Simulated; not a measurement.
# From PBE to G0W0: MoS2/MoS2 (multilayer of trigonal-prismatic sheets)

Wanted: the fundamental gap of MoS2/MoS2 (multilayer of trigonal-prismatic sheets) with a many-body correction, and what it costs.

Calculated with an electronic-structure code; PBE, then G0W0 on it, plane waves, PAW.

**1. Starting point**

The cell holds 6 atoms: 2 Mo and 4 S. Cell: a = 3.152 Å, b = 3.152 Å, c = 41.600 Å, α = 90.0°, β = 90.0°, γ = 120.0°. Regions: layer 1 (MoS2), 3 atoms (1 Mo and 2 S); layer 2 (MoS2), 3 atoms (1 Mo and 2 S). Vacuum lies along c.

The structure was relaxed with PBE-D3(BJ). The runs that relaxed it are not among those shown. The default PAW set here is soft_2. Its files were made with PBE. The Coulomb interaction is cut off across the vacuum.

**2. Bands along the symmetry lines**

The cheap functional maps the bands first; the places of the edges decide which points the dearer methods must see.

This step: DFT, PBE, plane waves, PAW.

The input, input.yaml:

```yaml
crystal:
  lattice:
    - [3.1517644627, 0.0, 0.0]
    - [-1.5758822313, 2.7295080914, 0.0]
    - [0.0, 0.0, 41.6]
  atoms:
    - { symbol: Mo, position: [0.3333333333, 0.6666666667, 0.4271354801] }
    - { symbol: S, position: [0.6666666667, 0.3333333333, 0.4647836221] }
    - { symbol: S, position: [0.6666666667, 0.3333333333, 0.3894521398] }
    - { symbol: Mo, position: [0.6666666667, 0.3333333333, 0.5728645199] }
    - { symbol: S, position: [0.3333333333, 0.6666666667, 0.6105478602] }
    - { symbol: S, position: [0.3333333333, 0.6666666667, 0.5352163779] }
  periodic: [true, true, false]
kpoints:
  mp_grid: { grid: [9, 9, 1] }
  band_path:
    path:
      - [0, 0, 0]
      - [0.5, 0, 0]
      - [0.3333333333333, 0.3333333333333, 0]
      - [0, 0, 0]
    npoints: 10
hamiltonian:
  xc: pbe
scf:
  occupations: { method: fermi_dirac, width: 0.02 }
  n_extra_bands: 6
output:
  eigenvalues: true
  write_density: true
  write_potential: true
  elf: true
  volumetric_format: npy
```

Run with:

```bash
dft run input.yaml --threads 3 --pin off --max-ram 92160MiB --backend cuda --events-out ev --progress --plain --runs-dir out --devices 1 --max-vram 13GiB  # rebuilt from the run's record
```

Numbers of over 12 decimals in the logs are rounded to 6 here.

What it wrote:

```text
scf.n_extra_bands = 6 over 26 filled bands (N_el = 52.0): the run solves 32 bands
GPUs: using 1 of 1 available (devices: 1).
Engine: dft, x86_64-unknown-linux-gnu
Pseudopotentials: kind: paw
Pseudopotential: Mo, paw, valence charge 14, recommended cutoff 420 eV (normal), Mo.paw
Pseudopotential: S, paw, valence charge 6, recommended cutoff 420 eV (normal), S.paw
Functional definition: PBE
  parameter kappa = 0.804
  parameter beta = 0.066725
  exchange = pbe_x(kappa = kappa, mu = beta*pi^2/3)
  correlation = pbe_c(beta = beta)
device memory: the entry about to start is reckoned to put 3.1 GiB on a device that reports 28.4 GiB free (of which the cap on the GPU budget leaves the run 13.0 GiB)
GPU FFT provider: cuFFT
GPU libraries: cuBLAS 13.8.2, cuFFT 12.4.0, cuSOLVER 12.3.4
Crystal: 6 atoms, lattice volume = 357.875 Å³
Basis set: ecut = 420 eV, 6919 PW (Γ)
Bands: 32, of which v1, the nominal top of the filled ones, is band 26 counted from 1 (25 counted from 0)
Symmetry: 12 space group operations
Space group: P-3m1 (ITA 164), of the structure as read, at distance tolerance 7.1e-5 Å
k-points: 12 of 81
Non-local potential: Mo, projectors of the file, l = 0: 3, l = 1: 2, l = 2: 2, l = 3: 1
Non-local potential: S, projectors of the file, l = 0: 2, l = 1: 2, l = 2: 2
PAW form: soft (Blöchl's): semilocal exchange-correlation on the pseudo side does not see the compensation charge
PAW one-centre angular grid: Mo, 590 points (default); XC on 64 Gauss nodes
PAW one-centre angular grid: S, 110 points (default); XC on 64 Gauss nodes
Initial density: superposition of atomic densities (neutral atoms: chi_scale 0, normalization atom), corrected by the library's trained network
Initial wavefunctions: pseudopotential atomic-orbital guess
GPU buffer pool allocated for 165888 grid points (all kernels)
GPU transforms: local potential and band sums: pruned to the plane-wave sphere, on 24×24×288
Functional: x = pbe(κ = 0.804, μ = 0.219515), c = pbe(β = 0.066725)
SCF iter   1: F=—  HF=-13525.538443 eV  |F-HF|=—  |Δ(HF+E_count)|=         —  Δρ=3.22e-3  dr2=8.38e-2  ethr=1.77e-3  ⟨swp⟩=15.8  Hψ=3123  notcnv=0
preconditioner: auto → Resta (q_TF=auto, 1.978 Å⁻¹)  ε∞=3.3  [insulator: Δε(μ)=1.255 eV  Ē_g=7.787 eV  σ=0.020 eV  W_gap=1.00  n_scr=26 (ndim 8)  ℏωp=11.8 eV  f_vac=0.691  D(μ)=0.00/eV (n_scr^D=0)  ε∞_Penn≈3.3  vacuum switching on, ρ_ref=4.4e-3 e/Å³]
SCF iter   2: F=—  HF=-13525.549805 eV  |F-HF|=—  |Δ(HF+E_count)|=   1.14e-2  Δρ=2.31e-3  dr2=8.35e-2  ethr=1.61e-4  ⟨swp⟩=4.8  Hψ=942  notcnv=0
SCF iter   3: F=—  HF=-13525.543743 eV  |F-HF|=—  |Δ(HF+E_count)|=   6.06e-3  Δρ=1.47e-3  dr2=1.96e-3  ethr=1.61e-4  ⟨swp⟩=2.8  Hψ=623  notcnv=0
SCF iter   4: F=—  HF=-13525.547735 eV  |F-HF|=—  |Δ(HF+E_count)|=   3.99e-3  Δρ=3.01e-4  dr2=8.37e-4  ethr=3.76e-6  ⟨swp⟩=3.5  Hψ=1046  notcnv=0
SCF iter   5: F=—  HF=-13525.547807 eV  |F-HF|=—  |Δ(HF+E_count)|=   7.12e-5  Δρ=8.12e-5  dr2=7.84e-5  ethr=1.61e-6  ⟨swp⟩=2.8  Hψ=685  notcnv=0
SCF iter   6: F=—  HF=-13525.547984 eV  |F-HF|=—  |Δ(HF+E_count)|=   1.77e-4  Δρ=3.73e-5  dr2=4.99e-6  ethr=1.51e-7  ⟨swp⟩=3.2  Hψ=727  notcnv=0
SCF iter   7: F=—  HF=-13525.547988 eV  |F-HF|=—  |Δ(HF+E_count)|=   4.38e-6  Δρ=1.68e-5  dr2=4.54e-6  ethr=9.59e-9  ⟨swp⟩=3.2  Hψ=856  notcnv=0
SCF iter   8: F=—  HF=-13525.547987 eV  |F-HF|=—  |Δ(HF+E_count)|=   4.95e-7  Δρ=5.65e-6  dr2=6.13e-7  ethr=8.74e-9  ⟨swp⟩=2.5  Hψ=615  notcnv=0
SCF iter   9: F=-13525.547987 eV  HF=-13525.547987 eV  |F-HF|=8.60e-9  |Δ(HF+E_count)|=   5.25e-8  Δρ=9.49e-7  dr2=1.03e-8  ethr=1.92e-10  ⟨swp⟩=4.7  Hψ=1723  notcnv=0
SCF 1 converged in 9 iterations: F = -13525.547987 eV  dr2 = 1.03e-8
  greatest PAW one-centre occupation: 0.998 electrons in one spin orbital (limit 2), on the Mo atom at site 3 (counted from 0), in its partial waves of l = 0
device memory: the entry about to start is reckoned to put 3.9 GiB on a device that reports 28.2 GiB free (of which the cap on the GPU budget leaves the run 13.0 GiB)
NSCF: frozen V_eff on 31 k-points
WARN: The output density's exchange-correlation potential varies sharply where the density is thin. Do not read a vacuum level from v_tot or v_xc, or from such a field of the output density. On a cell that repeats whose density bears no net charge and no dipole along the vacuum's axis use v_es (v_loc + v_h of the components); under efield.dipole_correction with no amplitude use v_es + v_field, which holds any externa [...]
SCF converged after 9 iterations
Free energy (F): -13525.547987 eV
Harris-Foulkes:  -13525.547987 eV  (|F-HF|=8.60e-9)
Internal energy: -13525.547987 eV  (E = F + TS)
E sigma→0 (E₀):  -13525.547987 eV
Fermi energy:    -4.811568 eV
--- Per-component energies (eV) ---
  E_band       = -1152.420479
  E_kinetic    = 1313.402535
  E_local      = -192783.511274  (includes V_loc(G=0)·N_el)
  E_nonlocal   = 398.407388
  E_hartree    = 95518.402618
  E_xc         = -757.540165
  E_vxc        = -810.718047  (∫ρ·V_xc dr)
  E_paw        = -8803.141590  (= ΣΔE_a)
  E_vpaw       = -306.784168  (= ΣTr[D̂ρ^β])
  E_aug_tail   = 0.000080  (compensation charges beyond the density's cutoff)
  E_ewald      = 91588.432421
  E_smearing   = -0.000000  (= −TS)
  E_closure    = 0.000000  (closes the sum)
  Σ components = -13525.547987   (vs F -13525.547987, Δ=0.00e0)
--- Band table (eV; the first three rows and the last of 12) ---
  k-point 0: bands = [... 22 lower, -7.3618, -7.2087, -6.1878, -5.4267, -3.1040, -3.1040, -3.0805, -3.0805, ... 2 higher]
  k-point 1: bands = [... 22 lower, -7.1944, -6.7828, -6.2257, -5.7057, -3.3175, -3.2844, -3.2798, -3.1388, ... 2 higher]
  k-point 2: bands = [... 22 lower, -7.3543, -6.9723, -6.5659, -6.4818, -3.8801, -3.5171, -3.5075, -3.3712, ... 2 higher]
  k-point 11: bands = [... 22 lower, -8.0710, -8.0710, -5.9817, -5.8822, -4.1393, -4.1393, -3.2096, -2.6221, ... 2 higher]
```

Wall time 10 s (1 × NVIDIA H100 80GB HBM3 (shared by 6 runs) with 3 threads of AMD EPYC 7R13 (Zen 3), shared host); peak memory 0.99 GiB.

The column dr2 measures how far the density is from self-consistency, as an energy; F and HF (Harris–Foulkes) agree once it is small.

Numbers from this step:

```
filled bands                    : 26
gap                             : 1.214 eV
valence top at                  : Γ
conduction bottom at            : k = (0.167, 0.167, 0.000)
least direct gap                : 1.743 eV
cell height                     : 41.60 Å
thickness between outer atoms   : 9.198 Å
ionisation potential (top face) : 5.427 eV
electron affinity (top face)    : 4.213 eV
```

The gap is indirect, with the least direct gap 0.53 eV higher.

The electronic bands at the labelled points (eV, zero at the top of the highest nominally filled band):

| point | band 23 | band 24 | band 25 | band 26 | band 27 | band 28 | band 29 | band 30 |
| --- | --- | --- | --- | --- | --- | --- | --- | --- |
| Γ | -1.94 | -1.78 | -0.76 | 0.00 | 2.32 | 2.32 | 2.35 | 2.35 |
| halfway | -2.03 | -1.67 | -1.29 | -1.22 | 1.52 | 1.84 | 1.92 | 1.98 |
| M | -1.47 | -1.35 | -1.19 | -1.12 | 1.84 | 1.87 | 2.29 | 2.44 |
| halfway | -2.57 | -2.29 | -0.86 | -0.75 | 1.71 | 1.77 | 2.54 | 2.66 |
| K | -2.64 | -2.64 | -0.56 | -0.46 | 1.29 | 1.29 | 2.22 | 2.80 |
| halfway | -1.59 | -1.51 | -1.31 | -1.29 | 1.21 | 1.64 | 1.98 | 2.12 |
| Γ | -1.94 | -1.78 | -0.76 | 0.00 | 2.32 | 2.32 | 2.35 | 2.35 |

Electrostatic potential energy in the ca plane at fractional y = 0.333, with atoms of S and Mo within 0.2 Å of it. With pseudopotentials it is smooth inside the atoms' cores, unlike the true potential.

Ten even steps from '0' (-52 eV) to '9' (0 eV), each cell a mean:
```
99999999999999999986457888875468999998863136
99999999999999999962114888841126999999730002
99999999999999999852323788722325999999720001
99999999999999999962115888841127999999830002
99999999999999999987567877876578999998874346
99999999999999999999888766788999999887888888
99999999999999999999998655789999999877788888
99999999999999999999888766788899999988888778
```
Columns run along c (16.0 Å, from fractional 0.22 to 0.60 of the cell; values clipped at the 3rd and 97th percentile), rows up along a (3.2 Å). Atoms in or near the plane, at fractional coordinates: S at (0.46, 0.67), S at (0.39, 0.67), Mo at (0.57, 0.67).

Valence density in the ca plane at fractional y = 0.333, with atoms of S and Mo within 0.2 Å of it. It is the smooth field of the valence electrons, not physical close to the nuclei.

Ten steps, logarithmic in the rise over the least value, from '0' (0.0 e/Å³) to '9' (6.5 e/Å³), each cell a mean:
```
00000000000000001245555433455553211233446775
00000000000000001356565433466565311123469997
00000000000000001356356433465465311122479998
00000000000000001356565433456565311123468997
00000000000000000235554444455543211234446665
00000000000000000123333455433322112344443334
00000000000000000012233455433221112345443333
00000000000000000123344444444332112344444444
```
Columns run along c (16.0 Å, from fractional 0.22 to 0.60 of the cell), rows up along a (3.2 Å). Atoms in or near the plane, at fractional coordinates: S at (0.46, 0.67), S at (0.39, 0.67), Mo at (0.57, 0.67).

**3. The quasiparticle correction**

G0W0 replaces the xc potential by the self-energy, built once from these orbitals. Only a window of levels is corrected, while the sums run over the empty bands that the input names.

This step: G0W0 on PBE, plane waves, PAW.

input.yaml, the sections that differ from step 2:

```yaml
kpoints:
  mp_grid: { grid: [9, 9, 1] }
scf:
  occupations: { method: fixed }
  convergence: { dr2_threshold: 1.0e-10 }
gw:
  n_empty_bands: 475
  ecut_chi: 70.0
  qp_bands: [v2, c2]
  qp_kpoints: band_edges
  screening: { model: contour_deformation }
# crystal, hamiltonian: as in step 2
# output: removed
```

What it wrote:

```text
GPUs: using 1 of 1 available (devices: 1).
[...]
GPU FFT provider: cuFFT
GPU libraries: cuBLAS 13.8.2, cuFFT 12.4.0, cuSOLVER 12.3.4
Crystal: 6 atoms, lattice volume = 357.875 Å³
Basis set: ecut = 420 eV, 6919 PW (Γ)
Bands: 32, of which v1, the nominal top of the filled ones, is band 26 counted from 1 (25 counted from 0)
Symmetry: 12 space group operations
[...]
k-points: 12 of 81
[...]
GPU buffer pool allocated for 165888 grid points (all kernels)
[...]
SCF iter   1: F=—  HF=-13525.538614 eV  |F-HF|=—  |Δ(HF+E_count)|=         —  Δρ=3.22e-3  dr2=8.41e-2  ethr=1.77e-3  ⟨swp⟩=7.4  Hψ=2353  notcnv=0  defer=37
[...]
SCF iter  12: F=-13525.547987 eV  HF=-13525.547987 eV  |F-HF|=1.44e-10  |Δ(HF+E_count)|=  3.82e-11  Δρ=2.15e-8  dr2=5.44e-12  ethr=1.00e-12  ⟨swp⟩=11.4  Hψ=1842  notcnv=0
SCF 1 converged in 12 iterations: F = -13525.547987 eV  dr2 = 5.44e-12
[...]
NSCF: frozen V_eff on 12 k-points, pencils in batches of 32, up to order 128
the band table was solved once the SCF had ended and its energy, with any forces and stress, was formed, with the checks that follow a solve (2136 applications of the Hamiltonian). They found nothing against the state; the energy, forces and stress were not computed again (output.eigenvalues in the input reference)
[...]
NSCF: frozen V_eff on 12 k-points
G₀W₀ screening: q 1/12
[... further progress lines ...]
[...]
SCF converged after 12 iterations
Free energy (F): -13525.547987 eV
[...]
Internal energy: -13525.547987 eV  (E = F + TS)
E sigma→0 (E₀):  -13525.547987 eV
Fermi energy:    -5.426601 eV
[...]
--- Band table (eV; the first three rows and the last of 12) ---
  k-point 0: bands = [... 22 lower, -7.3617, -7.2086, -6.1877, -5.4266, -3.1039, -3.1039, -3.0804, -3.0804, ... 2 higher]
  k-point 1: bands = [... 22 lower, -7.1943, -6.7827, -6.2256, -5.7055, -3.3174, -3.2843, -3.2797, -3.1387, ... 2 higher]
  k-point 2: bands = [... 22 lower, -7.3542, -6.9722, -6.5658, -6.4817, -3.8800, -3.5170, -3.5074, -3.3711, ... 2 higher]
  k-point 11: bands = [... 22 lower, -8.0708, -8.0708, -5.9816, -5.8821, -4.1392, -4.1392, -3.2095, -2.6220, ... 2 higher]
--- G₀W₀: contour deformation, 7 samples at zero and on the imaginary axis and 2 off it, 81 q-points, 475 empty bands' worth ---
  eigenvalues of the whole cell's RPA ε∞ on this k-mesh (on a slab, of 1 + 4πα/V) = 1.2432, 5.1434, 5.1434; static W/v taken at q = 0 is 0.368396
  bands read: the sum over 501 bands ends inside a degenerate multiplet in 1 slot, whose members it reads at an even weight; the widest, k=0: bands 501 to 502 (counted from 1) at 1/2 each
  gw.qp_kpoints: band_edges: 11 of 12 stored k-points solved, in 1 pass; an edge of the gap read off the rows below is read off those points alone
    valence top: of the k-points left out ik 8 came nearest to being solved in a further pass, in band 26 (counted from 1, as in the quasiparticle table): it holds the edge there only if its correction is more favourable than any solved in that band by at least 0.774 eV; those differ by 0.232 eV
    conduction bottom: of the k-points left out ik 8 came nearest to being solved in a further pass, in band 27 (counted from 1, as in the quasiparticle table): it holds the edge there only if its correction is more favourable than any solved in that band by at least 0.517 eV; those differ by 0.232 eV
    ik  band        ε_KS         Σx   Σc(E_QP)       V_xc       Z   E_QP_lin       E_QP  E_QP is
     0    25     -6.1877   -18.6223     1.1097   -17.5253  0.7260    -6.1750    -6.1749  root
     0    26     -5.4266   -19.3935     0.8425   -18.6348  0.7333    -5.3429    -5.3428  root
     0    27     -3.1039   -13.8020    -3.9805   -18.5073  0.7305    -2.3649    -2.3791  root
     0    28     -3.1039   -13.8020    -3.9805   -18.5073  0.7305    -2.3649    -2.3791  root
     1    25     -6.2256   -18.8907     1.1481   -17.7690  0.7255    -6.1992    -6.1992  root
     1    26     -5.7055   -19.3896     0.9953   -18.4640  0.7322    -5.6359    -5.6358  root
     1    27     -3.3174   -13.6222    -3.8559   -18.1223  0.7239    -2.6611    -2.6733  root
     1    28     -3.2843   -13.7315    -4.0373   -18.4998  0.7328    -2.5391    -2.5533  root
     2    25     -6.5658   -19.2824     1.3010   -18.0267  0.7218    -6.5205    -6.5204  root
     2    26     -6.4817   -19.3015     1.2676   -18.0827  0.7247    -6.4329    -6.4329  root
     2    27     -3.8800   -13.5153    -3.7667   -17.9157  0.7332    -3.2366    -3.2463  root
     2    28     -3.5170   -13.7275    -3.9180   -18.3179  0.7270    -2.8320    -2.8447  root
     3    25     -6.9925   -18.6980     1.4691   -17.2073  0.7197    -7.0141    -7.0141  root
     3    26     -6.8449   -18.9851     1.4200   -17.5694  0.7230    -6.8406    -6.8406  root
     3    27     -3.7199   -14.2553    -4.0477   -18.9986  0.7265    -3.0114    -3.0243  root
     3    28     -3.6909   -15.3930    -4.0284   -20.1935  0.7222    -2.9026    -2.9188  root
     4    25     -6.7218   -18.0265     1.4434   -16.4697  0.7317    -6.8356    -6.8353  root
     4    26     -6.6048   -18.3315     1.3801   -16.8751  0.7323    -6.6813    -6.6811  root
     4    27     -3.6107   -16.5161    -4.3456   -21.7169  0.7162    -2.7337    -2.7555  root
     4    28     -3.5725   -16.5066    -4.3627   -21.7226  0.7154    -2.6971    -2.7192  root
     5    25     -6.4152   -19.3236     1.2575   -18.1135  0.7230    -6.3677    -6.3677  root
     5    26     -6.2420   -19.3833     1.2229   -18.2132  0.7278    -6.1892    -6.1892  root
     5    27     -3.8695   -13.4671    -3.6651   -17.7554  0.7341    -3.2373    -3.2465  root
     5    28     -3.5704   -13.6424    -3.8697   -18.1935  0.7302    -2.8766    -2.8889  root
     6    25     -6.7700   -19.6514     1.4215   -18.2926  0.7196    -6.7074    -6.7073  root
     6    26     -6.7315   -19.6934     1.3883   -18.3764  0.7201    -6.6603    -6.6602  root
     6    27     -4.1413   -13.6560    -3.6510   -17.9418  0.7367    -3.4977    -3.5066  root
     6    28     -3.7422   -14.0938    -3.8665   -18.6512  0.7290    -3.0390    -3.0513  root
     7    25     -6.5940   -19.1214     1.3784   -17.7512  0.7273    -6.5859    -6.5859  root
     7    26     -6.5418   -19.3232     1.3116   -18.0488  0.7268    -6.5046    -6.5045  root
     7    27     -3.8300   -14.6573    -3.9288   -19.2945  0.7285    -3.1091    -3.1217  root
     7    28     -3.5508   -15.4209    -4.0918   -20.2758  0.7204    -2.7707    -2.7877  root
     9    25     -6.6189   -19.6095     1.2560   -18.4383  0.7220    -6.5342    -6.5340  root
     9    26     -6.5898   -19.6556     1.2736   -18.4657  0.7228    -6.5062    -6.5060  root
     9    27     -4.0237   -13.8671    -3.6821   -18.1843  0.7357    -3.3796    -3.3887  root
     9    28     -3.5378   -14.1428    -3.8661   -18.6786  0.7270    -2.8558    -2.8682  root
    10    25     -6.2709   -19.0773     0.8716   -18.2929  0.7289    -6.1838    -6.1836  root
    10    26     -6.1772   -19.3056     0.8354   -18.5808  0.7292    -6.0667    -6.0665  root
    10    27     -3.8532   -15.8762    -3.8193   -20.4490  0.7236    -3.0853    -3.0997  root
    10    28     -3.7375   -16.1559    -3.8995   -20.8283  0.7207    -2.9485    -2.9646  root
    11    25     -5.9816   -19.1120     0.5522   -18.6917  0.7308    -5.8500    -5.8497  root
    11    26     -5.8821   -19.3397     0.5164   -18.9793  0.7308    -5.7265    -5.7261  root
    11    27     -4.1392   -16.2177    -3.6063   -20.5855  0.7276    -3.3646    -3.3777  root
    11    28     -4.1392   -16.2177    -3.6063   -20.5855  0.7276    -3.3646    -3.3777  root
```

It took 2 min on 1 × NVIDIA H100 80GB HBM3 (shared by 6 runs) with 3 threads; peak memory 2.5 GiB; 3.6 min of CPU time.

Numbers from this step:

* bands summed: 501
* plane waves in the screening matrix: 465
* q-points in the mesh: 81
* G0W0 gap on the mesh: 1.836 eV
* k of the valence top: 0, 0, 0
* k of the conduction bottom: 0.1111, 0.2222, 0
* starting gap on the mesh: 1.285 eV
* Z at the valence top: 0.7333
* Z at the conduction bottom: 0.7367
* least direct G0W0 gap on the computed points: 2.348 eV

The gap on the mesh goes from 1.29 eV to 1.84 eV, a correction of +0.55 eV. Between the two edge states, bare exchange in place of the xc potential would open the gap by 5.04 eV, and correlation takes back 4.49 eV. The start differs from the 1.21 eV found before because this mesh misses an edge.

Limits: finite bands, cutoff and mesh; coarse mesh for a sheet; no spin-orbit coupling. v1 is the top filled band, c1 the lowest empty one. The levels before and after the correction (eV, zero at the valence-band top of each column):

|  | conduction bottom | valence top |
| --- | --- | --- |
| Kohn-Sham | 1.29 | 0.00 |
| G0W0 | 1.84 | 0.00 |

|  | level | occupation | energy (eV) |
| --- | --- | --- | --- |
| Kohn-Sham | Γ v2 | 2 | -0.761 |
| Kohn-Sham | Γ v1 | 2 | 0.000 |
| Kohn-Sham | Γ c1-c2 | 0 | 2.323 |
| Kohn-Sham | (0.111 0.222 0) v2 | 2 | -1.343 |
| Kohn-Sham | (0.111 0.222 0) v1 | 2 | -1.305 |
| Kohn-Sham | (0.111 0.222 0) c1 | 0 | 1.285 |
| Kohn-Sham | (0.111 0.222 0) c2 | 0 | 1.684 |
| G0W0 | Γ v2 | 2 | -0.832 |
| G0W0 | Γ v1 | 2 | 0.000 |
| G0W0 | Γ c1-c2 | 0 | 2.964 |
| G0W0 | (0.111 0.222 0) v2 | 2 | -1.365 |
| G0W0 | (0.111 0.222 0) v1 | 2 | -1.317 |
| G0W0 | (0.111 0.222 0) c1 | 0 | 1.836 |
| G0W0 | (0.111 0.222 0) c2 | 0 | 2.292 |

[end of part 1 of 2]

[Paths, hosts, dates, memory and timing lines, banners, echoed tables and standing remarks are left out of the program output.]

[Logs are printed without paths, hosts, clocks, repeated set-up lines and the standing remarks that a program may print on its own settings, such as how far it seeks lower states.]

[Runs of the session that timed out or met a known fault of the program may be left out.]

[Cells called generated may have been cut or substituted from an entry of the Crystallography Open Database or the Materials Project.]

[Hosts, paths, dates, database ids (printed as entryN), source tags and the programs' standing remarks are cut or masked in the printed files.]
